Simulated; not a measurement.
# Calculated records

```
Zn3Pb, from a guessed structure to a relaxed one
1.0
     6.62541    0.00000    0.00000
    -3.31270    5.73777    0.00000
     0.00000    0.00000    4.16721
Pb Zn
2 6
Direct
  0.33333 0.66667 0.75000
  0.66667 0.33333 0.25000
  0.13806 0.27612 0.25000
  0.13806 0.86194 0.25000
  0.72388 0.86194 0.25000
  0.86194 0.72388 0.75000
  0.86194 0.13806 0.75000
  0.27612 0.13806 0.75000
# method: DFT, r2SCAN, plane-wave PAW, files of the set soft_1, scalar-relativistic, no spin, cell and ions relaxed at zero pressure; PAW set soft_1 (and 1 further level or step)
# program: unnamed code
# settings of one run: cutoff 500 eV, 6×6×6 k-mesh, Fermi-Dirac occupations, smearing width 0.05 eV, PAW set soft 1
# cost: 2 runs, 90 s in all on 4 threads of AMD EPYC 7R13 (Zen 3), shared host (the runs of this entry)
# notes: Bands cross the Fermi level, so it is a metal or semimetal at this level. Spin-orbit coupling is left out, which can matter for elements this heavy.
# space group, relaxed: P6_3/mmc
# conventional cell: a = 6.625, b = 6.625, c = 4.167 Å; α = 90.0°, β = 90.0°, γ = 120.0°
# volume per atom: 19.80 Å³ (guess 16.76)
```

```
A hypothetical structure for Zn3Pb
1.0
     6.63485    0.00000    0.00000
    -3.31742    5.74595    0.00000
     0.00000    0.00000    4.16228
Pb Zn
2 6
Direct
  0.33333 0.66667 0.75000
  0.66667 0.33333 0.25000
  0.13793 0.27585 0.25000
  0.13793 0.86207 0.25000
  0.72415 0.86207 0.25000
  0.86207 0.72415 0.75000
  0.86207 0.13793 0.75000
  0.27585 0.13793 0.75000
# method: DFT, r2SCAN, plane-wave PAW, files of the set soft_1, scalar-relativistic, no spin, cell and ions relaxed at zero pressure; PAW set soft_1 (and 1 further level or step)
# program: unnamed code
# settings of one run: cutoff 500 eV, 5×5×6 k-mesh, Fermi-Dirac occupations, smearing width 0.05 eV, PAW set soft 1
# cost: 2 runs, 78 s in all on 4 threads of AMD EPYC 7R13 (Zen 3), shared host (the runs of this entry)
# notes: Bands cross the Fermi level, so it is a metal or semimetal at this level. Spin-orbit coupling is left out, which can matter for elements this heavy.
# space group, relaxed: P6_3/mmc
# conventional cell: a = 6.635, b = 6.635, c = 4.162 Å; α = 90.0°, β = 90.0°, γ = 120.0°
# volume per atom: 19.84 Å³ (guess 20.09)
```

[Logs are printed without paths, hosts, clocks, repeated set-up lines and the standing remarks that a program may print on its own settings, such as how far it seeks lower states.]

[Hosts, paths, dates, database ids (printed as entryN), source tags and the programs' standing remarks are cut or masked in the printed files.]
